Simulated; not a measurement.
# ZrGeTe3 (built on the sites of a database entry of ZrPbO3): a soft mode frozen in, part 3 of 3

Wanted: the energy along a soft mode of ZrGeTe3 (built on the sites of a database entry of ZrPbO3) and the structure at the end.

DFT PBEsol, scalar-relativistic, plane waves, PAW.

So far. Step 5 (Energy along the mode, all amplitudes (two of the runs …): The lowest of the steps tried is the last one, at 0.6 Å, 169 meV/atom below the parent; the bottom of the well need not coincide with a step. Step 7 (The new phase in its own primitive cell): The largest force component left is 0.43 meV/Å and the pressure is -0.002 GPa, within the tolerances set. The cell now holds 36.31 Å³/atom. The relaxed cell has a = 7.809, c = 10.313 Å (conventional setting).

The structure was built from a prototype and need not be the compound's stable phase.

## (8) Modes of the new phase

A relaxed structure may still be a saddle point, so its zone-centre modes are computed. No field response is asked, since the mesh shows no gap.

input.yaml reads:

```yaml
crystal:
  lattice:
    - [3.9043562706, 2.2541811439, 3.4376580324]
    - [-3.9043562706, 2.2541811439, 3.4376580324]
    - [0.0, -4.5083622877, 3.4376580325]
  atoms:
    - { symbol: Zr, position: [0.0325278012, 0.0325278012, 0.0325278012] }
    - { symbol: Ge, position: [0.3471859426, 0.3471859426, 0.3471859426] }
    - { symbol: Te, position: [0.0305578025, 0.0305578025, 0.5304385114] }
    - { symbol: Te, position: [0.0305578025, 0.5304385114, 0.0305578025] }
    - { symbol: Te, position: [0.5304385114, 0.0305578025, 0.0305578025] }
kpoints:
  mp_grid: { grid: [6, 6, 6] }
hamiltonian:
  xc: pbesol
scf:
  occupations: { method: methfessel_paxton, width: 0.15 }
output:
  eigenvalues: true
phonons:
  method: dfpt
```

On the command line:

```bash
$ dft run input.yaml --threads 8 --pin off --max-ram 14336MiB --backend cpu --events-out ev --progress --plain --runs-dir out
```

Numbers of over 12 decimals in the logs are rounded to 6 here.

Output:

```text
zone centre: on kpoints.mp_grid the ground state, and the responses unless they are solved on pairs of k-points, stand on 68 of the mesh's 216 k-points, reduced under 2 symmetry operations, with k and −k counted as one. Each operation leaves every solved displacement unchanged or reverses it
[...]
Crystal: 5 atoms, lattice volume = 181.532 Å³
Basis set: ecut = 420 eV, 3551 PW (Γ), exchange–correlation on 80×80×80 points (8 copies of the dense FFT grid, shifted against one another)
Bands: 45, of which v1, the nominal top of the filled ones, is band 37 counted from 1 (36 counted from 0)
Symmetry: 6 space group operations
k-points: 68 of 216 (irreducible under 2 space group operations, time reversal used)
[...]
SCF iter   1: F=—  HF=-29088.171024 eV  |F-HF|=—  |Δ(HF+E_count)|=         —  Δρ=2.86e-3  dr2=2.58e-2  ethr=1.77e-3  ⟨swp⟩=7.3  Hψ=12803  notcnv=0
[...]
SCF iter  13: F=-29088.165894 eV  HF=-29088.165894 eV  |F-HF|=7.28e-12  |Δ(HF+E_count)|=  2.18e-11  S|Δr|=    0.00e0  Δρ=2.76e-8  dr2=3.47e-12  ethr=1.00e-12  ⟨swp⟩=11.6  Hψ=14956  notcnv=0
SCF 1 converged in 13 iterations: F = -29088.165894 eV  dr2 = 3.47e-12
[...]
DFPT response loops at Γ: preconditioner auto → none (partly filled bands, converged f_vac=0.159); β = 0.50; Broyden in place of MSR1
SCF converged after 13 iterations
[...]
Free energy (F): -29088.165894 eV
[...]
Internal energy: -29088.168687 eV  (E = F + TS)
E sigma→0 (E₀):  -29088.166592 eV
Entropy (-TS):   0.002793 eV (0.559 meV/atom)
Fermi energy:    6.523493 eV
Step filling:    the computed levels leave a gap of 0.0000 eV = 0.0 smearing widths at the electron count; against every level under it full and every level over it empty, smearing changes F+E_penalty+E_count by +0.982 meV and its σ→0 estimate by +0.284 meV
[...]
--- Band table (eV; the first three rows and the last of 68) ---
  k-point 0: bands = [... 33 lower, 5.7615, 5.9578, 6.1643, 6.1643, 6.2751, 6.5906, 6.5906, 8.0381, ... 4 higher]
  k-point 1: bands = [... 33 lower, 5.4145, 5.5901, 5.7787, 6.0470, 6.3723, 6.8670, 7.3036, 8.0864, ... 4 higher]
  k-point 2: bands = [... 33 lower, 4.7276, 5.2645, 5.7685, 6.0287, 6.4321, 7.4077, 8.0794, 8.1819, ... 4 higher]
  k-point 67: bands = [... 33 lower, 4.1161, 5.9252, 5.9252, 6.9915, 8.1948, 8.1948, 8.4357, 8.4946, ... 4 higher]
--- Phonons (Γ-DFPT): 7 representative perturbations + reference, on 68 of 216 k-points (Σ response iterations 23) ---
  k mesh reduced under 2 symmetry operations, with k and −k counted as one. Each operation leaves every solved displacement unchanged or reverses it
  ASR residual: 9.192e-5 → 0.000e0 eV/Å²; symmetrization residual: 2.304e-5 eV/Å²
  ASR residual per site (eV/Å²): 9.19e-5 1.44e-5 2.38e-5 2.06e-5 2.06e-5
[...]
non-analytic LO–TO correction: not included (Born effective charges unavailable; polar crystals: no LO–TO splitting at Γ)
```

Elapsed: 64 s, on 8 threads of Arm Neoverse V2, shared host; peak memory 2.2 GiB.

This step gave:

```yaml
sum_rule_residual_before_enforcement: 9.19e-5 eV/Å²
point_group: 3m
highest_optical_mode_at_the_zone_centre_no_lo_to_term: 205.4 cm⁻¹
lowest_optical_zone_centre_mode: 26.38 cm⁻¹
```

Patterns of degenerate modes are one choice out of their space. Modes at Γ, with each element's share of the kinetic energy:

| mode | frequency (cm⁻¹) | symmetry | Zr % | Ge % | Te % |
| --- | --- | --- | --- | --- | --- |
| 1 | 0.0 | acoustic | 17 | 13 | 70 |
| 2 | 0.0 | acoustic | 17 | 13 | 70 |
| 3 | 0.0 | acoustic | 17 | 13 | 70 |
| 4 | 26.4 | A2 | 0 | 0 | 100 |
| 5 | 33.1 | E | 0 | 19 | 80 |
| 6 | 33.1 | E | 0 | 19 | 80 |
| 7 | 62.3 | E | 41 | 4 | 55 |
| 8 | 62.3 | E | 41 | 4 | 55 |
| 9 | 90.6 | A1 | 31 | 13 | 57 |
| 10 | 154.0 | E | 10 | 53 | 38 |
| 11 | 154.0 | E | 10 | 53 | 38 |
| 12 | 168.4 | A1 | 6 | 68 | 25 |
| 13 | 175.1 | E | 33 | 11 | 57 |
| 14 | 175.1 | E | 33 | 11 | 57 |
| 15 | 205.4 | A1 | 46 | 5 | 48 |

Displacements in mode 4 (26.4 cm⁻¹), the largest set to 1:
```
Zr1  0.00  0.00  0.00
Ge2  0.00  0.00  0.00
Te3  1.00  0.00  0.00
Te4 -0.50 -0.87  0.00
Te5 -0.50  0.87  0.00
```

Displacements in mode 12 (168.4 cm⁻¹), the largest set to 1:
```
Zr1  0.00  0.00  0.27
Ge2  0.00  0.00  1.00
Te3  0.00 -0.07 -0.25
Te4 -0.06  0.04 -0.25
Te5  0.06  0.04 -0.25
```

Before it was imposed, the acoustic sum rule was missed by 9.2e-5 eV/Å². Small misses are needed for a sound result but don't prove that mesh and cutoff are converged. The lowest optical mode is real, 26.4 cm⁻¹.

## (9) What came out

* unstable mode of the parent: q = (0, 0, 0), 118i cm⁻¹
* depth at the lowest point sampled: 169 meV/atom
* largest atomic shift at that point: 0.6 Å
* space group reached (within 0.01 Å): R3m
* energy gained over the parent (first relaxation, on the mesh of the frozen mode): 468 meV/atom
* volume per atom, phase reached: 36.3 Å³
* lowest optical zone-centre mode, phase reached: 26.4 cm⁻¹
* highest optical mode at the zone centre (no LO-TO term), phase reached: 205 cm⁻¹

**Reading.** Along this mode the structure falls into R3m, 468 meV/atom below the parent. At the parent's cell the well is 168.6 meV/atom deep on the steps tried, with its lowest point at a shift of 0.6 Å. That is the last step tried, so the steps alone don't bracket the bottom of the well. Relaxing atoms and cell changes the gain by +299.68 meV/atom against the lowest step (energies at zero smearing). Most of the total comes from this relaxation. The new phase has no imaginary mode at the zone centre of its cell; other wavevectors were not checked. Of the 6 patterns followed to their end from this parent, this one reaches the lowest energy. Each path keeps the symmetry of its pattern, so a lower phase may lie along a pattern not tried. With no gap, or one that is small against the smearing, the frequencies hang on the k mesh and the smearing, most of all near Kohn anomalies. Spin-orbit coupling is left out, which can matter for the heavy elements here. A phonon run warned that its eigensolver left some bands unconverged in a pass. The starting cell was built on a prototype and not taken from a measurement, so the phase need not exist.

[Logs are printed without paths, hosts, clocks, repeated set-up lines and the standing remarks that a program may print on its own settings, such as how far it seeks lower states.]

[Hosts, paths, dates, database ids (printed as entryN), source tags and the programs' standing remarks are cut or masked in the printed files.]
